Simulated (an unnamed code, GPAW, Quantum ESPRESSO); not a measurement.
# Cd6SeS5 (S on 83 % of the Se sites, one arrangement): spectral function in the small cell's zone, part 4 of 7

Aim: the bands of Cd6SeS5 (S on 83 % of the Se sites, one arrangement) unfolded onto the small cell's zone, to see what the second element does to them. Spin–orbit coupling is left out of the bands unless a step names it.

unnamed code, Quantum ESPRESSO 7.5 and GPAW 26.7.0; DFT, LDA, plane-wave PAW, default files, scalar-relativistic (the session's first sound run).

So far. Step 2 (Effective bands): The largest force component on a free atom is 0.029 eV/Å, so the atoms are at rest for these settings too. At the Fermi level the DOS is 0.57 states/eV a cell, a small value. Step 3 (Quantum ESPRESSO: self-consistent run): The run ends at a pressure of -6.28 GPa, with forces up to 0.034 eV/Å.

The structure was built from a prototype and need not be the compound's stable phase.

### Step 5. Quantum ESPRESSO: bands

Level of this step: DFT, LDA, plane waves, ultrasoft GBRV pseudopotentials, scalar-relativistic (Quantum ESPRESSO).

The bands are solved at chosen points on the fixed potential, and their plane-wave coefficients give each state's weight in the small cell's zone.

bands.in reads:

```
&control
  calculation = 'bands'
  prefix = 'pes'
  outdir = './tmp'
  pseudo_dir = './pp'
  verbosity = 'high'
/
&system
  ibrav = 0
  nat = 12
  ntyp = 3
  ecutwfc = 40.0
  ecutrho = 200.0
  occupations = 'smearing'
  nbnd = 68
  smearing = 'fd'
  degauss = 0.00367
/
&electrons
  conv_thr = 7.2e-08
  mixing_beta = 0.5
  electron_maxstep = 120
  diago_full_acc = .true.
/
ATOMIC_SPECIES
Cd 112.4140 cd_lda_v1.uspp.F.UPF
S 32.0600 s_lda_v1.4.uspp.F.UPF
Se 78.9710 se_lda_v1.uspp.F.UPF
CELL_PARAMETERS angstrom
 2.768333250 -2.768333250 -5.536666500
 2.768333250 5.536666500 2.768333250
 2.768333250 -2.768333250 5.536666500
ATOMIC_POSITIONS crystal
Cd 0.658375906 0.333333333 0.002177655
Cd 0.490018059 -0.008946600 0.497358827
Cd 0.832297993 0.675613267 0.497358827
Cd 0.001035341 -0.008946600 0.002641173
Cd 0.343315274 0.675613267 0.002641173
Cd 0.174957428 0.333333333 0.497822345
S 0.749763082 -0.000473836 0.250000000
S 0.583018901 0.666037803 0.750000000
Se 0.916666667 0.333333333 0.750000000
S 0.083570251 0.667140503 0.250000000
S 0.416666667 0.333333333 0.250000000
S 0.250314432 0.000628864 0.750000000
K_POINTS crystal
41
 0.00000000 0.00000000 0.00000000 1
 -0.05000000 0.10000000 -0.05000000 1
 -0.10000000 0.20000000 -0.10000000 1
 -0.15000000 0.30000000 -0.15000000 1
 -0.20000000 0.40000000 -0.20000000 1
 -0.25000000 0.50000000 -0.25000000 1
 ! [... 33 more points ...]
 -0.37500000 0.12500000 -0.37500000 1
 -0.43750000 0.06250000 -0.43750000 1
```

Command:

```bash
OMP_NUM_THREADS=1 mpirun -n 8 pw.x -nk 8 -in bands.in > bands.out
```

The log of the run:

```text
[banner, memory and clock lines left out]
Program PWSCF v.7.5 starts

          URL

     Atomic positions and unit cell read from directory:
     ./tmp/pes.save/

     Message from routine setup:
     using ibrav=0 with symmetry is DISCOURAGED, use correct ibrav instead

     G-vector sticks info

     bravais-lattice index     =            0
     lattice parameter (alat)  =      12.8142  a.u.
     unit-cell volume          =    1718.0387 (a.u.)^3
     number of atoms/cell      =           12
     number of atomic types    =            3
     number of electrons       =       108.00
     number of Kohn-Sham states=           68
     kinetic-energy cutoff     =      40.0000  Ry
     charge density cutoff     =     200.0000  Ry
     Exchange-correlation= SLA  PZ   NOGX NOGC
                           (   1   1   0   0   0   0   0)

     celldm(1)=  12.814240  celldm(2)=   0.000000  celldm(3)=   0.000000
     celldm(4)=   0.000000  celldm(5)=   0.000000  celldm(6)=   0.000000

     crystal axes: (cart. coord. in units of alat)
               a(1) = (   0.408248  -0.408248  -0.816497 )
               a(2) = (   0.408248   0.816497   0.408248 )
               a(3) = (   0.408248  -0.408248   0.816497 )

     reciprocal axes: (cart. coord. in units 2 pi/alat)
               b(1) = (  1.020621 -0.204124 -0.612372 )
               b(2) = (  0.816497  0.816497  0.000000 )
               b(3) = (  0.612372 -0.612372  0.612372 )

     PseudoPot. # 1 for Cd read from file:
     ./pp/cd_lda_v1.uspp.F.UPF
     Pseudo is Ultrasoft + core correction, Zval = 12.0
     Generated by new atomic code, or converted to UPF format
     Using radial grid of  889 points,  6 beta functions with:
                l(1) =   0
                l(2) =   0
                l(3) =   1
                l(4) =   1
                l(5) =   2
                l(6) =   2
     Q(r) pseudized with  6 coefficients,  rinner =    1.000   1.000   1.000
                                                       1.000   1.000

     PseudoPot. # 2 for S  read from file:
     ./pp/s_lda_v1.4.uspp.F.UPF
     Pseudo is Ultrasoft + core correction, Zval =  6.0
     Generated by new atomic code, or converted to UPF format
     Using radial grid of  907 points,  6 beta functions with:
                l(1) =   0
                l(2) =   0
                l(3) =   1
                l(4) =   1
                l(5) =   2
                l(6) =   2
     Q(r) pseudized with  8 coefficients,  rinner =    1.300   1.300   1.300
                                                       1.300   1.300

     PseudoPot. # 3 for Se read from file:
     ./pp/se_lda_v1.uspp.F.UPF
     Pseudo is Ultrasoft + core correction, Zval =  6.0
     Generated by new atomic code, or converted to UPF format
     Using radial grid of  877 points,  6 beta functions with:
                l(1) =   0
                l(2) =   0
                l(3) =   1
                l(4) =   1
                l(5) =   2
                l(6) =   2
     Q(r) pseudized with  8 coefficients,  rinner =    1.300   1.300   1.300
                                                       1.300   1.300

     atomic species   valence    mass     pseudopotential
     Cd               12.00   112.41400     Cd( 1.00)
     S                 6.00    32.06000     S ( 1.00)
     Se                6.00    78.97100     Se( 1.00)

      4 Sym. Ops., with inversion, found ( 3 have fractional translation)

                                    s                        frac. trans.

      isym =  1     identity

 cryst.   s( 1) = (     1          0          0      )
                  (     0          1          0      )
                  (     0          0          1      )

 cart.    s( 1) = (  1.0000000  0.0000000  0.0000000 )
                  ( -0.0000000  1.0000000 -0.0000000 )
                  ( -0.0000000 -0.0000000  1.0000000 )

      isym =  2     180 deg rotation - cart. axis [1,1,0]

 cryst.   s( 2) = (    -1          0          0      )    f =(  0.5000000 )
                  (     1          1          0      )       (  0.0000000 )
                  (     0          0         -1      )       (  0.5000000 )

 cart.    s( 2) = ( -0.0000000  1.0000000 -0.0000000 )    f =(  0.4082483 )
                  (  1.0000000  0.0000000  0.0000000 )       ( -0.4082483 )
                  ( -0.0000000 -0.0000000 -1.0000000 )       (  0.0000000 )

      isym =  3     inversion

 cryst.   s( 3) = (    -1          0          0      )    f =(  0.1666667 )
                  (     0         -1          0      )       (  0.3333333 )
                  (     0          0         -1      )       (  0.5000000 )

 cart.    s( 3) = ( -1.0000000 -0.0000000 -0.0000000 )    f =(  0.4082483 )
                  (  0.0000000 -1.0000000  0.0000000 )       (  0.0000000 )
                  (  0.0000000  0.0000000 -1.0000000 )       (  0.4082483 )

      isym =  4     inv. 180 deg rotation - cart. axis [1,1,0]

 cryst.   s( 4) = (     1          0          0      )    f =( -0.3333333 )
                  (    -1         -1          0      )       (  0.3333333 )
                  (     0          0          1      )       (  0.0000000 )

 cart.    s( 4) = (  0.0000000 -1.0000000  0.0000000 )    f =(  0.0000000 )
                  ( -1.0000000 -0.0000000 -0.0000000 )       (  0.4082483 )
                  (  0.0000000  0.0000000  1.0000000 )       (  0.4082483 )

   Cartesian axes

     site n.     atom                  positions (alat units)
         1        Cd     tau(   1) = (   0.4057526   0.0024957  -0.3997009  )
         2        Cd     tau(   2) = (   0.3994425  -0.4103998   0.0023413  )
         3        Cd     tau(   3) = (   0.8186481   0.0088058   0.0023413  )
         4        Cd     tau(   4) = (  -0.0021515  -0.0088058  -0.0023413  )
         5        Cd     tau(   5) = (   0.4170541   0.4103998  -0.0023413  )
         6        Cd     tau(   6) = (   0.4107440  -0.0024957   0.3997009  )
         7        S      tau(   7) = (   0.4079581  -0.4085385  -0.4082483  )
         8        S      tau(   8) = (   0.8161115  -0.0003851   0.4082483  )
         9        Se     tau(   9) = (   0.8164966  -0.4082483  -0.0000000  )
        10        S      tau(  10) = (   0.4085385   0.4085385   0.4082483  )
        11        S      tau(  11) = (   0.4082483  -0.0000000  -0.0000000  )
        12        S      tau(  12) = (   0.4086334  -0.4078632   0.4082483  )

   Crystallographic axes

     site n.     atom                  positions (cryst. coord.)
         1        Cd     tau(   1) = (  0.6583759  0.3333333  0.0021777  )
         2        Cd     tau(   2) = (  0.4900181 -0.0089466  0.4973588  )
         3        Cd     tau(   3) = (  0.8322980  0.6756133  0.4973588  )
[...]

     The potential is recalculated from file :
     ./tmp/pes.save/charge-density

     negative rho (up, down):  1.150E-01 0.000E+00
     Starting wfcs are   78 randomized atomic wfcs

     Band Structure Calculation
     Davidson diagonalization with overlap

     Computing kpt #:     1  of     6 on this pool
     c_bands:  1 eigenvalues not converged

     Computing kpt #:     2  of     6 on this pool

     Computing kpt #:     3  of     6 on this pool

     Computing kpt #:     4  of     6 on this pool

     Computing kpt #:     5  of     6 on this pool
     c_bands:  1 eigenvalues not converged

     Computing kpt #:     6  of     6 on this pool
     c_bands:  1 eigenvalues not converged

     ethr =  6.67E-11,  avg # of iterations =100.5

     End of band structure calculation

          k = 0.0000 0.0000 0.0000 (  7327 PWs)   bands (ev):

    -5.2105  -4.2975  -4.1005  -4.0961  -4.0950  -4.0601  -0.3468  -0.3373
    -0.2918  -0.2349  -0.2241  -0.2065  -0.1847  -0.1670  -0.1538  -0.0888
    -0.0745  -0.0669  -0.0530  -0.0525  -0.0506  -0.0494  -0.0483  -0.0376
     0.0092   0.0231   0.1328   0.1442   0.1458   0.1726   0.1749   0.1780
     0.3807   0.4077   0.4232   0.4297   2.6482   3.3626   3.4391   3.6300
     3.6650   4.3051   4.3635   4.9998   5.0670   5.8901   5.9398   6.5410
     6.6615   6.8269   6.8337   6.8994   7.5930   7.5977   8.0178  10.0983
    10.1128  10.7866  10.8101  10.9582  12.9165  13.0304  13.1679  13.1719
    13.7560  13.8635  13.8982  14.9983

          k =-0.0000 0.1225 0.0000 (  7322 PWs)   bands (ev):

    -5.1832  -4.3063  -4.1092  -4.1049  -4.0964  -4.0750  -0.3416  -0.3184
    -0.2751  -0.2485  -0.2413  -0.2073  -0.1723  -0.1570  -0.1349  -0.1246
    -0.0770  -0.0717  -0.0575  -0.0572  -0.0487  -0.0469  -0.0453  -0.0403
    -0.0186   0.0434   0.1314   0.1403   0.1466   0.1604   0.1806   0.1867
     0.2945   0.3423   0.4909   0.5272   2.6952   3.2130   3.5547   3.6857
     3.8430   4.1023   4.6128   4.6368   5.3387   5.6278   6.1955   6.4448
     6.4875   6.7456   6.8071   6.8666   7.3674   7.5817   8.4606   9.7923
    10.6615  10.7787  10.9559  11.0666  12.6320  12.8154  13.2315  13.3122
    13.3786  13.9269  14.2997  14.7926

          k =-0.0000 0.2449 0.0000 (  7305 PWs)   bands (ev):

[...]
13.4206  14.0325  14.3574  14.6571

          k =-0.0000 0.3674 0.0000 (  7330 PWs)   bands (ev):

[...]
13.6672  13.8247  14.1855  14.4042

          k =-0.0000 0.4899 0.0000 (  7328 PWs)   bands (ev):

[...]
13.8264  13.8869  13.9472  14.1626

          k =-0.0000 0.6124 0.0000 (  7345 PWs)   bands (ev):

[...]
13.9374  13.9855  14.0410  14.3597

          k =-0.8165-0.0816 0.0000 (  7362 PWs)   bands (ev):

[...]
13.8766  13.9150  14.0046  14.0512

          k =-0.8165 0.0408-0.0000 (  7347 PWs)   bands (ev):

[...]
13.7125  13.7496  13.8102  13.8788

          k =-0.8165 0.1633-0.0000 (  7363 PWs)   bands (ev):

[...]
13.4136  13.6156  13.9456  14.1797

          k =-0.8165 0.2858 0.0000 (  7355 PWs)   bands (ev):

[...]
13.3443  13.5148  14.0688  14.1864

          k =-0.8165 0.4082 0.0000 (  7356 PWs)   bands (ev):

[...]
13.4047  13.4594  13.4773  13.9102

          k = 0.2807 0.2041-0.5358 (  7352 PWs)   bands (ev):

[...]
13.4785  13.6027  13.6681  14.0912

          k = 0.3572 0.2041-0.4593 (  7335 PWs)   bands (ev):

[...]
13.6472  13.7388  14.0096  14.3329

          k = 0.4338 0.2041-0.3827 (  7346 PWs)   bands (ev):

[...]
13.8428  13.9541  14.1080  14.2420

          k = 0.5103 0.2041-0.3062 (  7331 PWs)   bands (ev):

[...]
13.8263  14.0069  14.0183  14.4805

          k = 0.1021 0.1021 0.0000 (  7317 PWs)   bands (ev):

[...]
13.5592  13.9631  14.3931  14.5368

          k = 0.0102 0.0102 0.0000 (  7331 PWs)   bands (ev):

[...]
k =-0.0816-0.0816-0.0000 (  7309 PWs)   bands (ev):

[...]
k =-0.1735-0.1735-0.0000 (  7320 PWs)   bands (ev):

[...]
k =-0.2654-0.2654-0.0000 (  7324 PWs)   bands (ev):

[...]
k =-0.3572-0.3572-0.0000 (  7336 PWs)   bands (ev):

[...]
k = 0.3674 0.3674 0.0000 (  7340 PWs)   bands (ev):

[...]
k = 0.2756 0.2756 0.0000 (  7320 PWs)   bands (ev):

[...]
k = 0.1837 0.1837 0.0000 (  7322 PWs)   bands (ev):

[...]
k = 0.0919 0.0919 0.0000 (  7313 PWs)   bands (ev):

[...]
k = 0.0765 0.0765 0.0765 (  7325 PWs)   bands (ev):

[...]
k = 0.1531 0.1531 0.1531 (  7332 PWs)   bands (ev):

[...]
k = 0.2296 0.2296 0.2296 (  7328 PWs)   bands (ev):

[...]
k = 0.3062 0.3062 0.3062 (  7343 PWs)   bands (ev):

[...]
k =-0.4338-0.4338 0.3827 (  7347 PWs)   bands (ev):

[...]
k =-0.3572-0.3572 0.4593 (  7350 PWs)   bands (ev):

[...]
k =-0.2807-0.2807 0.5358 (  7341 PWs)   bands (ev):

[...]
k =-0.2041-0.1021 0.5103 (  7346 PWs)   bands (ev):

[...]
k =-0.2041-0.0000 0.4082 (  7371 PWs)   bands (ev):

[...]
13.7340  13.8788  13.9908  14.5322

          k =-0.2041 0.1021 0.3062 (  7356 PWs)   bands (ev):

[...]
14.0157  14.2681  14.4412  14.5816

          k =-0.2041 0.2041 0.2041 (  7313 PWs)   bands (ev):

[...]
13.4745  14.2827  14.3040  14.3133

          k =-0.2041 0.3062 0.1021 (  7346 PWs)   bands (ev):

[...]
13.6190  14.4167  14.4974  14.5456

          k =-0.2041 0.4082 0.0000 (  7343 PWs)   bands (ev):

[...]
13.9464  14.0029  14.2249  14.3724

          k =-0.3572 0.4082-0.0000 (  7346 PWs)   bands (ev):

[...]
13.8283  13.8844  14.1694  14.3919

          k =-0.5103 0.4082 0.0000 (  7337 PWs)   bands (ev):

[...]
13.5350  13.8490  13.9281  14.2326

          k =-0.6634 0.4082-0.0000 (  7341 PWs)   bands (ev):

    -4.6741  -4.4475  -4.3521  -4.2562  -4.1891  -4.0971  -0.3394  -0.3135
    -0.2680  -0.2489  -0.2264  -0.2122  -0.1973  -0.1922  -0.1839  -0.1342
    -0.1262  -0.1244  -0.1163  -0.0972  -0.0779   0.0204   0.0243   0.0531
     0.0745   0.0801   0.1070   0.1334   0.1428   0.1502   0.1721   0.1782
     0.1862   0.2120   0.4233   0.8041   2.7301   3.4117   3.5884   3.6586
     3.8068   4.3200   5.0603   5.2223   5.3529   5.6001   5.6364   6.0810
     6.3640   6.6645   7.1092   7.1688   7.2850   7.5745   7.8876   9.9702
    10.6142  11.0183  11.2756  11.2927  12.5658  12.6970  12.7966  13.2636
    13.3893  13.5908  14.1423  14.2549

     XML data file, pseudopotentials, collected wavefunctions

```

A(k,E), total over k along the path and E. Zero: Fermi level.

Ten even steps from '_' (0.0 eV⁻¹) to '@' (7.1 eV⁻¹), each cell a mean:
```
________________________..____________________......________
______..____________________..__________......____....______
____....______________..______..______..______________..____
__..____..__________..______________________________________
__________________..____________________________________..__
..______________..______________....________________________
..________......__________..______..______..--..____________
..____________..________..__..........----::..::..________..
++==--..______________..______::--==--..________..__________
__....----________....______..____________________..________
____..__..------::________..________..__________________..--
______..________..______..____..______..__________....::--__
________..________..__..____..______________________--::____
__________..____..::--......________________________......__
____________......______..________________..______..______..
____________________________________________::::..__________
____________________________________________________________
____________________________________________________________
____________..::..____________________________________....::
........::++++========----::..............::::----====--====
@@@@@@@@%%++====++******##%%@@@@@@@@@@@@@@%%######******++==
____________________________________________..______________
```
Columns: k along the path (Å⁻¹) from 0 to 5.09 (not evenly spaced); rows upwards: E (eV) from -8.7 to 3.7.

Peaks of A(k,E) at the labelled points: for each region the eleven nearest the zero at most, each over 6 % of that point's highest, and the highest may be left out; weight and spread sum the levels within three half widths or 0.3 eV, so near peaks share levels. Peaks of the spectral function:

```
point  weight on  E (eV)  A (1/eV)  weight near the peak  rms spread of levels (eV)
    Γ      total   -7.78     19.04                 4.955                      0.022
    Γ      total    -0.9     9.748                 2.972                      0.063
    Γ      total    0.28     4.025                 0.997                          0
    X      total   -7.94     4.666                 2.038                      0.125
    X      total   -7.68     6.097                 4.004                      0.167
    X      total   -7.54      8.75                  2.98                      0.076
    X      total    -6.9     4.088                  0.98                          0
    X      total    -4.4     3.898                 0.974                      0.004
    X      total    -2.3     7.888                 1.989                      0.011
    X      total   -0.32     3.959                     1                       0.01
    U      total   -7.88     8.089                  3.04                      0.105
    U      total   -7.64     6.692                 3.976                      0.137
    U      total   -7.16     4.174                 0.989                       0.03
    U      total   -3.76     6.917                 1.978                      0.043
    U      total   -1.58     3.876                 0.982                      0.011
    U      total    1.62     3.902                 0.992                          0
    K      total   -7.88     8.238                 3.117                      0.107
    K      total   -7.64     6.626                 3.981                      0.138
    K      total   -7.18     4.079                 0.993                       0.03
    K      total   -3.78     7.282                 1.986                      0.024
    K      total   -1.58     3.906                 0.978                      0.005
    K      total     1.6      3.92                 0.995                          0
    L      total   -8.06     10.82                 3.006                       0.04
    L      total    -7.6     8.031                 2.049                      0.047
    L      total   -5.08     3.975                 0.996                          0
    L      total   -0.14     7.767                 1.961                      0.005
    L      total    2.98     2.383                 0.989                      0.073
    L      total     3.1     2.512                 0.989                      0.073
    W      total   -7.78     9.217                 4.011                      0.144
    W      total   -7.54     4.898                 3.018                      0.121
    W      total   -7.08     4.111                 0.983                      0.021
    W      total   -3.38     8.201                  2.97                      0.109
    W      total   -3.14     4.788                 2.978                      0.111
    W      total    2.98     3.667                 0.983                      0.041
```

Levels are drawn here with a half width of 0.08 eV, so heights of A(k,E) don't compare between steps with other widths.

[end of part 4 of 7]

[Logs are printed without paths, hosts, clocks, repeated set-up lines and the standing remarks that a program may print on its own settings, such as how far it seeks lower states.]

[Hosts, paths, dates, database ids (printed as entryN), source tags and the programs' standing remarks are cut or masked in the printed files.]

[Maps of the electrostatic potential energy from the unnamed code leave out the sawtooth potential of an applied field or a dipole correction, so their vacuum need not be flat; work functions include it.]
